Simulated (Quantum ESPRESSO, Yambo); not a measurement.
# WSeS (2H monolayer (Janus)): G0W0 with Yambo, start to end, part 2 of 3

Wanted: ground state, empty states, screening and self-energy for WSeS (2H monolayer (Janus)).

Quantum ESPRESSO 7.5 and Yambo 5.3.0; PBE and many-body steps on it, plane waves. Known limits of the many-body steps: not at the basis limit; no spin-orbit coupling.

So far. Step 3 (Ground state): The gap is direct, at (0.333, 0.333, 0.000).

## (4) Bands along the symmetry lines

Level of this step: DFT, PBE, plane waves, norm-conserving pseudopotentials (Quantum ESPRESSO).

Levels along a band path, at the cheap level, show where the edges lie and whether the meshes to come will hold them.

Contents of pw.in:

```
&control
  calculation = 'bands'
  prefix = 'x'
  outdir = 'o'
  pseudo_dir = 'pseudo'
/
&system
  ibrav = 0
  nat = 3
  ntyp = 3
  ecutwfc = 104.0
  nbnd = 28
  force_symmorphic = .true.
/
&electrons
  conv_thr = 1e-9
  electron_maxstep = 80
  diago_full_acc = .true.
  diago_thr_init = 5e-6
/
ATOMIC_SPECIES
  W 183.84 W.upf
  S 32.06 S.upf
  Se 78.971 Se.upf
CELL_PARAMETERS angstrom
  3.2527571204 -0.0000000001 0.0000000000
  -1.6263785601 2.8169702987 0.0000000000
  0.0000000000 0.0000000000 16.0000000000
ATOMIC_POSITIONS crystal
  W 0.3333333333 0.6666666667 0.5036943760
  S 0.6666666667 0.3333333333 0.5997470333
  Se 0.6666666667 0.3333333333 0.3965585907
K_POINTS crystal
  25
  0.00000000 0.00000000 0.00000000 1
  0.06250000 0.00000000 0.00000000 1
  0.12500000 0.00000000 0.00000000 1
  0.18750000 0.00000000 0.00000000 1
  0.25000000 0.00000000 0.00000000 1
  0.31250000 0.00000000 0.00000000 1
  0.37500000 0.00000000 0.00000000 1
  0.43750000 0.00000000 0.00000000 1
  0.50000000 0.00000000 0.00000000 1
  0.47916667 0.04166667 0.00000000 1
  0.45833333 0.08333333 0.00000000 1
  0.43750000 0.12500000 0.00000000 1
  0.41666666 0.16666666 0.00000000 1
  0.39583333 0.20833333 0.00000000 1
  0.37500000 0.25000000 0.00000000 1
  0.35416666 0.29166666 0.00000000 1
  0.33333333 0.33333333 0.00000000 1
  0.29166666 0.29166666 0.00000000 1
  0.25000000 0.25000000 0.00000000 1
  0.20833333 0.20833333 0.00000000 1
  0.16666666 0.16666666 0.00000000 1
  0.12500000 0.12500000 0.00000000 1
  0.08333333 0.08333333 0.00000000 1
  0.04166667 0.04166667 0.00000000 1
  0.00000000 0.00000000 0.00000000 1
```

Command:

```sh
OMP_NUM_THREADS=1 mpirun -n 8 pw.x -nk 8 -in pw.in > pw.out
```

The program printed:

```text
[banner, memory and clock lines left out]
Program PWSCF v.7.5 starts

     Atomic positions and unit cell read from directory:
     o/x.save/

     Message from routine setup:
     using ibrav=0 with symmetry is DISCOURAGED, use correct ibrav instead

     G-vector sticks info

     bravais-lattice index     =            0
     lattice parameter (alat)  =       6.1468  a.u.
     unit-cell volume          =     989.3512 (a.u.)^3
     number of atoms/cell      =            3
     number of atomic types    =            3
     number of electrons       =        44.00
     number of Kohn-Sham states=           28
     kinetic-energy cutoff     =     104.0000  Ry
     charge density cutoff     =     416.0000  Ry
     Exchange-correlation= PBE
                           (   1   4   3   4   0   0   0)

     celldm(1)=   6.146820  celldm(2)=   0.000000  celldm(3)=   0.000000
     celldm(4)=   0.000000  celldm(5)=   0.000000  celldm(6)=   0.000000

     crystal axes: (cart. coord. in units of alat)
               a(1) = (   1.000000  -0.000000   0.000000 )
               a(2) = (  -0.500000   0.866025   0.000000 )
               a(3) = (   0.000000   0.000000   4.918904 )

     reciprocal axes: (cart. coord. in units 2 pi/alat)
               b(1) = (  1.000000  0.577350 -0.000000 )
               b(2) = (  0.000000  1.154701 -0.000000 )
               b(3) = ( -0.000000 -0.000000  0.203297 )
     Pseudo is Norm-conserving + core correction, Zval = 14.0
     Generated using ONCVPSP code by D. R. Hamann
     Using radial grid of 1396 points,  8 beta functions with:
     Pseudo is Norm-conserving + core correction, Zval =  6.0
     Generated using ONCVPSP code by D. R. Hamann
     Using radial grid of 1146 points,  6 beta functions with:
     Pseudo is Norm-conserving + core correction, Zval = 24.0
     Generated using ONCVPSP code by D. R. Hamann
     Using radial grid of 1214 points,  6 beta functions with:
     W                14.00   183.84000     W ( 1.00)
     S                 6.00    32.06000     S ( 1.00)
     Se               24.00    78.97100     Se( 1.00)

      6 Sym. Ops. (no inversion) found

   Cartesian axes

     site n.     atom                  positions (alat units)
         1        W      tau(   1) = (  -0.0000000   0.5773503   2.4776243  )
         2        S      tau(   2) = (   0.5000000   0.2886751   2.9500981  )
         3        Se     tau(   3) = (   0.5000000   0.2886751   1.9506336  )

     number of k points=    25
                       cart. coord. in units 2pi/alat
        k(    1) = (   0.0000000   0.0000000   0.0000000), wk =   0.0800000
        k(    2) = (   0.0625000   0.0360844   0.0000000), wk =   0.0800000
        k(    3) = (   0.1250000   0.0721688   0.0000000), wk =   0.0800000
[...]
[... 13 further rows ...]
        k(   24) = (   0.0416667   0.0721688   0.0000000), wk =   0.0800000
        k(   25) = (   0.0000000   0.0000000   0.0000000), wk =   0.0800000

     Dense  grid:   141497 G-vectors     FFT dimensions: (  40,  40, 200)

     The potential is recalculated from file :
     o/x.save/charge-density

     Starting wfcs are   27 randomized atomic wfcs +    1 random wfcs

     Band Structure Calculation

     End of band structure calculation

          k = 0.0000 0.0000 0.0000 ( 17583 PWs)   bands (ev):

  -206.3350-145.8336-145.8336-145.7891 -72.5245 -46.0288 -46.0288 -45.9901
   -45.9901 -45.9763 -36.7493 -36.6165 -36.6165 -13.1996 -11.7206  -4.6531
    -1.1558  -1.1558  -0.6773   0.2607   0.2607   1.4630   4.4249   4.4249
     4.6612   4.6612   5.8023   6.6160

          k = 0.0625 0.0361 0.0000 ( 17641 PWs)   bands (ev):

  -206.3350-145.8336-145.8336-145.7891 -72.5241 -46.0288 -46.0286 -45.9901
   -45.9901 -45.9762 -36.7474 -36.6266 -36.6189 -13.1393 -11.6936  -4.5782
[...]
4.4901   4.6381   5.9509   6.7174

          k = 0.1250 0.0722 0.0000 ( 17649 PWs)   bands (ev):

  -206.3350-145.8337-145.8336-145.7891 -72.5228 -46.0288 -46.0281 -45.9904
[...]
4.3770   4.8595   6.2344   6.9500

[...]
k = 0.0417 0.0722 0.0000 ( 17640 PWs)   bands (ev):

  -206.3350-145.8336-145.8336-145.7891 -72.5239 -46.0288 -46.0286 -45.9902
[...]
4.4990   4.6489   5.9901   6.7441

          k = 0.0000 0.0000 0.0000 ( 17583 PWs)   bands (ev):

  -206.3350-145.8336-145.8336-145.7891 -72.5245 -46.0288 -46.0288 -45.9901
   -45.9901 -45.9763 -36.7493 -36.6165 -36.6165 -13.1996 -11.7206  -4.6531
    -1.1558  -1.1558  -0.6773   0.2607   0.2607   1.4630   4.4249   4.4249
     4.6612   4.6612   5.8023   6.6161

     XML data file, pseudopotentials, collected wavefunctions
```

Run time: 29 s. Hardware: 8 MPI ranks of Arm Neoverse N1, shared host; peak memory 1.1 GiB.

This step gave:

```yaml
gap: 1.695 eV
k_of_the_valence_top: 0.3333, 0.3333, 0
k_of_the_conduction_bottom: 0.3333, 0.3333, 0
least_direct_gap: 1.695 eV
```

The gap is 1.695 eV, as in the run before at this level.

Electronic bands along the path, in eV, zero at the top of the highest filled band:

| point | band 19 | band 20 | band 21 | band 22 | band 23 | band 24 | band 25 | band 26 |
| --- | --- | --- | --- | --- | --- | --- | --- | --- |
| Γ | -2.21 | -1.27 | -1.27 | -0.07 | 2.90 | 2.90 | 3.13 | 3.13 |
| halfway | -2.59 | -1.71 | -1.61 | -0.79 | 2.06 | 2.48 | 3.05 | 4.00 |
| M | -3.19 | -2.12 | -1.03 | -0.90 | 2.61 | 2.95 | 3.82 | 4.53 |
| halfway | -3.34 | -2.70 | -2.12 | -0.36 | 2.31 | 3.23 | 3.63 | 4.44 |
| K | -3.78 | -3.24 | -2.32 | 0.00 | 1.70 | 3.10 | 3.74 | 5.17 |
| halfway | -3.27 | -2.07 | -1.42 | -0.70 | 1.82 | 2.57 | 2.89 | 4.35 |
| Γ | -2.21 | -1.27 | -1.27 | -0.07 | 2.90 | 2.90 | 3.13 | 3.13 |

## (5) Empty states on the mesh, 6×6×1 mesh, 76 bands

The sums over transitions need many empty states on a uniform mesh; this step solves for them.

Contents of pw.in:

```
&control
  calculation = 'nscf'
  prefix = 'x'
  outdir = 'o'
  pseudo_dir = 'pseudo'
/
&system
  ibrav = 0
  nat = 3
  ntyp = 3
  ecutwfc = 104.0
  nbnd = 76
  force_symmorphic = .true.
/
&electrons
  conv_thr = 1e-9
  electron_maxstep = 80
  diago_full_acc = .true.
  diago_thr_init = 5e-6
/
ATOMIC_SPECIES
  W 183.84 W.upf
  S 32.06 S.upf
  Se 78.971 Se.upf
CELL_PARAMETERS angstrom
  3.2527571204 -0.0000000001 0.0000000000
  -1.6263785601 2.8169702987 0.0000000000
  0.0000000000 0.0000000000 16.0000000000
ATOMIC_POSITIONS crystal
  W 0.3333333333 0.6666666667 0.5036943760
  S 0.6666666667 0.3333333333 0.5997470333
  Se 0.6666666667 0.3333333333 0.3965585907
K_POINTS automatic
  6 6 1 0 0 0
```

Command:

```sh
OMP_NUM_THREADS=1 mpirun -n 8 pw.x -nk 4 -in pw.in > pw.out
```

The program printed:

```text
[banner, memory and clock lines left out]
Program PWSCF v.7.5 starts

     Atomic positions and unit cell read from directory:
     o/x.save/

     Message from routine setup:
     using ibrav=0 with symmetry is DISCOURAGED, use correct ibrav instead

     bravais-lattice index     =            0
     lattice parameter (alat)  =       6.1468  a.u.
     unit-cell volume          =     989.3512 (a.u.)^3
     number of atoms/cell      =            3
     number of atomic types    =            3
     number of electrons       =        44.00
     number of Kohn-Sham states=           76
     kinetic-energy cutoff     =     104.0000  Ry
     charge density cutoff     =     416.0000  Ry
     Exchange-correlation= PBE
                           (   1   4   3   4   0   0   0)

     celldm(1)=   6.146820  celldm(2)=   0.000000  celldm(3)=   0.000000
     celldm(4)=   0.000000  celldm(5)=   0.000000  celldm(6)=   0.000000

     crystal axes: (cart. coord. in units of alat)
               a(1) = (   1.000000  -0.000000   0.000000 )
               a(2) = (  -0.500000   0.866025   0.000000 )
               a(3) = (   0.000000   0.000000   4.918904 )

     reciprocal axes: (cart. coord. in units 2 pi/alat)
               b(1) = (  1.000000  0.577350 -0.000000 )
               b(2) = (  0.000000  1.154701 -0.000000 )
               b(3) = ( -0.000000 -0.000000  0.203297 )
     Pseudo is Norm-conserving + core correction, Zval = 14.0
     Generated using ONCVPSP code by D. R. Hamann
     Using radial grid of 1396 points,  8 beta functions with:
     Pseudo is Norm-conserving + core correction, Zval =  6.0
     Generated using ONCVPSP code by D. R. Hamann
     Using radial grid of 1146 points,  6 beta functions with:
     Pseudo is Norm-conserving + core correction, Zval = 24.0
     Generated using ONCVPSP code by D. R. Hamann
     Using radial grid of 1214 points,  6 beta functions with:
     W                14.00   183.84000     W ( 1.00)
     S                 6.00    32.06000     S ( 1.00)
     Se               24.00    78.97100     Se( 1.00)

      6 Sym. Ops. (no inversion) found

   Cartesian axes

     site n.     atom                  positions (alat units)
         1        W      tau(   1) = (  -0.0000000   0.5773503   2.4776243  )
         2        S      tau(   2) = (   0.5000000   0.2886751   2.9500981  )
         3        Se     tau(   3) = (   0.5000000   0.2886751   1.9506336  )

     number of k points=     7
                       cart. coord. in units 2pi/alat
        k(    1) = (   0.0000000   0.0000000   0.0000000), wk =   0.0555556
        k(    2) = (   0.0000000   0.1924501   0.0000000), wk =   0.3333333
        k(    3) = (   0.0000000   0.3849002   0.0000000), wk =   0.3333333
        k(    4) = (  -0.0000000  -0.5773503   0.0000000), wk =   0.1666667
        k(    5) = (   0.1666667   0.2886751   0.0000000), wk =   0.3333333
        k(    6) = (   0.1666667   0.4811252   0.0000000), wk =   0.6666667
        k(    7) = (   0.3333333   0.5773503   0.0000000), wk =   0.1111111

     Dense  grid:   141497 G-vectors     FFT dimensions: (  40,  40, 200)

     The potential is recalculated from file :
     o/x.save/charge-density

     Starting wfcs are   27 randomized atomic wfcs +   49 random wfcs

     Band Structure Calculation

     End of band structure calculation

          k = 0.0000 0.0000 0.0000 ( 17583 PWs)   bands (ev):

  -206.3350-145.8336-145.8336-145.7891 -72.5245 -46.0288 -46.0288 -45.9901
   -45.9901 -45.9763 -36.7494 -36.6165 -36.6165 -13.1996 -11.7206  -4.6531
    -1.1558  -1.1558  -0.6773   0.2607   0.2607   1.4630   4.4249   4.4249
     4.6612   4.6612   5.8023   6.6159   6.7173   7.9296   9.6832   9.9977
[...]
27.3155  27.9229  28.1982  28.1982

          k = 0.0000 0.1925 0.0000 ( 17645 PWs)   bands (ev):

  -206.3350-145.8337-145.8336-145.7891 -72.5215 -46.0288 -46.0275 -45.9906
[...]
28.9426  29.0576  29.5108  29.5686

          k = 0.0000 0.3849 0.0000 ( 17727 PWs)   bands (ev):

  -206.3350-145.8337-145.8337-145.7891 -72.5156 -46.0289 -46.0250 -45.9916
[...]
22.3376  23.0545  23.6576  24.0682  24.2037  24.6940  25.1990  25.5134
    26.1773  26.7222  26.8061  27.2402  27.5884  27.8685  28.7996  28.8468
    29.4069  29.5719  29.6952  30.4734

          k =-0.0000-0.5774 0.0000 ( 17688 PWs)   bands (ev):

     [... further k-points ...]

     highest occupied, lowest unoccupied level (ev):     1.5289    3.2243

     XML data file, pseudopotentials, collected wavefunctions
```

It took 34 s on 8 MPI ranks; peak memory 0.98 GiB; 4.2 min of CPU time.

Numbers from this step:

```
gap                                                           : 1.695 eV
k of the valence top                                          : 0.3333, 0.3333, 0
k of the conduction bottom                                    : 0.3333, 0.3333, 0
least direct gap                                              : 1.695 eV
k points computed                                             : 7
lowest point of the top converged band, above the valence top : 26.67 eV
```

On this mesh the gap is 1.695 eV.

## (6) Conversion and set-up

This step: Yambo 5.3.0; conversion and set-up on PBE, plane waves, norm-conserving pseudopotentials.

The states are converted to the many-body program's format and the q mesh is built.

Command:

```sh
(cd o/x.save; p2y > p2y.log; mv SAVE ../..); yambo > setup.log
```

The program printed:

```text
 Yambo, version 5.3.0

 [02] CORE Variables Setup
 =========================

  [02.01] Unit cells
  ==================

  Cell kind             :  HCP
  Atoms in the cell     :  W  S  Se
  number of W  atoms    :  1
  number of S  atoms    :  1
  number of Se atoms    :  1

  List of atomic masses
  Mass of W     :  183.8400
  Mass of S     :  32.06000
  Mass of Se    :  78.97100

  List of atomic coordinates    : [cc]
  W1       : -0.18136E-09   3.5489       15.230      order 1
  S1       :   3.07341   1.77443  18.13372  order 2
  Se1       :   3.07341   1.77443  11.99019  order 3

  Alat factors          :   6.14682   5.32330  30.23562 [a.u.]
  Direct lattice volume :  989.3512 [a.u.]
  Direct lattice vectors:  A[ 1 ]  A[ 2 ]  A[ 3 ]
   A[ 1 ]:   1.0000     -0.35499E-10   0.0000      [iru]
    6.1468     -0.18897E-09   0.0000      [cc]
   A[ 2 ]: -0.500000  1.000000  0.000000  [iru]
  -3.073410  5.323302  0.000000  [cc]
   A[ 3 ]:  0.000000  0.000000  1.000000  [iru]
    0.00000   0.00000  30.23562  [cc]

  Recip. lattice volume :  0.250720 [a.u.]
  Recip. lattice vectors:  B[ 1 ]  B[ 2 ]  B[ 3 ]
   B[ 1 ]:  1.000000  0.500000  0.000000  [iku]
   1.022185  0.590159 -0.000000  [cc]
   B[ 2 ]:  0.35499E-10   1.0000       0.0000      [iku]
   0.36287E-10   1.1803      -0.0000      [cc]
   B[ 3 ]:  0.000000  0.000000  1.000000  [iku]
  -0.000000 -0.000000  0.207807  [cc]

  [02.02] Symmetries
  ==================

  Inversion symmetry    : yes
  Spatial inversion     : no
  Inversion index       :   7
  K-space Time-reversal : yes
  Magnetic symmetries   : no
  Time-reversal derived K-space symmetries:   7  12
  Group table correct   : yes
  Symmetries units      :  [cc]

   [S  1]:   1.0000     -0.12975E-27   0.0000     -0.94687E-16   1.0000       0.0000       0.0000       0.0000       1.0000
   [S  2]: -0.500000  0.866025  0.000000 -0.866025 -0.500000  0.000000  0.000000  0.000000  1.000000
   [S  3]: -0.500000 -0.866025  0.000000  0.866025 -0.500000  0.000000  0.000000  0.000000  1.000000
   [S  4]:  -1.0000      0.61486E-10   0.0000      0.70999E-10   1.0000       0.0000       0.0000       0.0000       1.0000
   [S  5]:  0.500000  0.866025  0.000000  0.866025 -0.500000  0.000000  0.000000  0.000000  1.000000
   [S  6]:  0.500000 -0.866025  0.000000 -0.866025 -0.500000  0.000000  0.000000  0.000000  1.000000
   [S* 7]:  -1.0000      0.12975E-27  -0.0000      0.94687E-16  -1.0000      -0.0000      -0.0000      -0.0000      -1.0000
   [S* 8]:  0.500000 -0.866025 -0.000000  0.866025  0.500000 -0.000000 -0.000000 -0.000000 -1.000000
   [S* 9]:  0.500000  0.866025 -0.000000 -0.866025  0.500000 -0.000000 -0.000000 -0.000000 -1.000000
   [S*10]:   1.0000     -0.61486E-10  -0.0000     -0.70999E-10  -1.0000      -0.0000      -0.0000      -0.0000      -1.0000
   [S*11]: -0.500000 -0.866025 -0.000000 -0.866025  0.500000 -0.000000 -0.000000 -0.000000 -1.000000
[...]
K/Q-points units:
  rlu = crystal or reduced units; cc = cartesian coordinates; iku = interal k-units

  K [1]          [rlu]:  0.000000  0.000000  0.000000
         WF components:  17583
  K [2]          [rlu]: -0.53087E-27  0.16667       0.0000
         WF components:  17645
  K [3]          [rlu]:  0.22234E-26  0.33333       0.0000
         WF components:  17727
  K [4]          [rlu]: -0.82088E-26 -0.50000       0.0000
         WF components:  17688
  K [5]          [rlu]:  0.166667  0.166667  0.000000
         WF components:  17730
  K [6]          [rlu]:  0.166667  0.333333  0.000000
         WF components:  17757
  K [7]          [rlu]:  0.333333  0.333333  0.000000
         WF components:  17778

  [02.05] Energies & Occupations
  ==============================

  [X] === General ===
  [X] Electronic Temperature                        :  0.000000  0.000000 [eV K]
  [X] Bosonic    Temperature                        :  0.000000  0.000000 [eV K]
  [X] Finite Temperature mode                       : no
  [X] El. density                                   :  0.30012E+24 [cm-3]
  [X] Fermi Level                                   :  1.528913 [eV]

  [X] === Gaps and Widths ===
  [X] Conduction Band Min                           :  1.695346 [eV]
  [X] Valence Band Max                              :  0.000000 [eV]
  [X] Filled Bands                                  :  22
  [X] Empty Bands                                   :   23   76
  [X] Direct Gap                                    :  1.695346 [eV]
  [X] Direct Gap localized at k                     :   7
  [X] Indirect Gap                                  :  1.695346 [eV]
  [X] Indirect Gap between kpts                     :   7   7
  [X] Last valence band width                       :  1.114248 [eV]
  [X] 1st conduction band width                     :  1.200655 [eV]

  E @ K [1]:  [eV]
  -207.8639 -147.3625 -147.3625 -147.3180  -74.0534  -47.5577  -47.5577  -47.5190
[...]
occ @ K [1]
[...]
E @ K [2]:  [eV]
[...]
occ @ K [2]
[...]
E @ K [3]:  [eV]
[...]
occ @ K [3]
[...]
E @ K [4]:  [eV]
[...]
occ @ K [4]
[...]
E @ K [5]:  [eV]
[...]
occ @ K [5]
[...]
E @ K [6]:  [eV]
[...]
occ @ K [6]
[...]
E @ K [7]:  [eV]
[...]
occ @ K [7]
[...]
0.000000  0.000000  0.000000  0.000000  0.000000  0.000000  0.000000  0.000000
   0.000000  0.000000  0.000000  0.000000  0.000000  0.000000  0.000000  0.000000

 [03] Transferred momenta grid and indexing
 ==========================================

 IBZ Q-points                                      :   7
 BZ  Q-points                                      :   36

 K/Q-points units:
 rlu = crystal or reduced units; cc = cartesian coordinates; iku = interal k-units

 Q [1]          [rlu]:  0.000000  0.000000  0.000000
 Q [2]          [rlu]: -0.18222E-16  0.16667       0.0000
 Q [3]          [rlu]: -0.36445E-16  0.33333       0.0000
 Q [4]          [rlu]:  0.54667E-16 -0.50000       0.0000
 Q [5]          [rlu]:  0.166667  0.166667  0.000000
 Q [6]          [rlu]:  0.166667  0.333333  0.000000
 Q [7]          [rlu]:  0.333333  0.333333  0.000000

  [03.01] X indexes
  =================

   [03.01.01] Sigma indexes
   ========================

 [06] Game Over & Game summary
```

(Continued in part 3 of 3.)

[Paths, hosts, dates, memory and timing lines, banners, echoed tables and standing remarks are left out of the program output.]

[Logs are printed without paths, hosts, clocks, repeated set-up lines and the standing remarks that a program may print on its own settings, such as how far it seeks lower states.]

[Runs of the session that timed out or met a known fault of the program may be left out.]

[Hosts, paths, dates, database ids (printed as entryN), source tags and the programs' standing remarks are cut or masked in the printed files.]
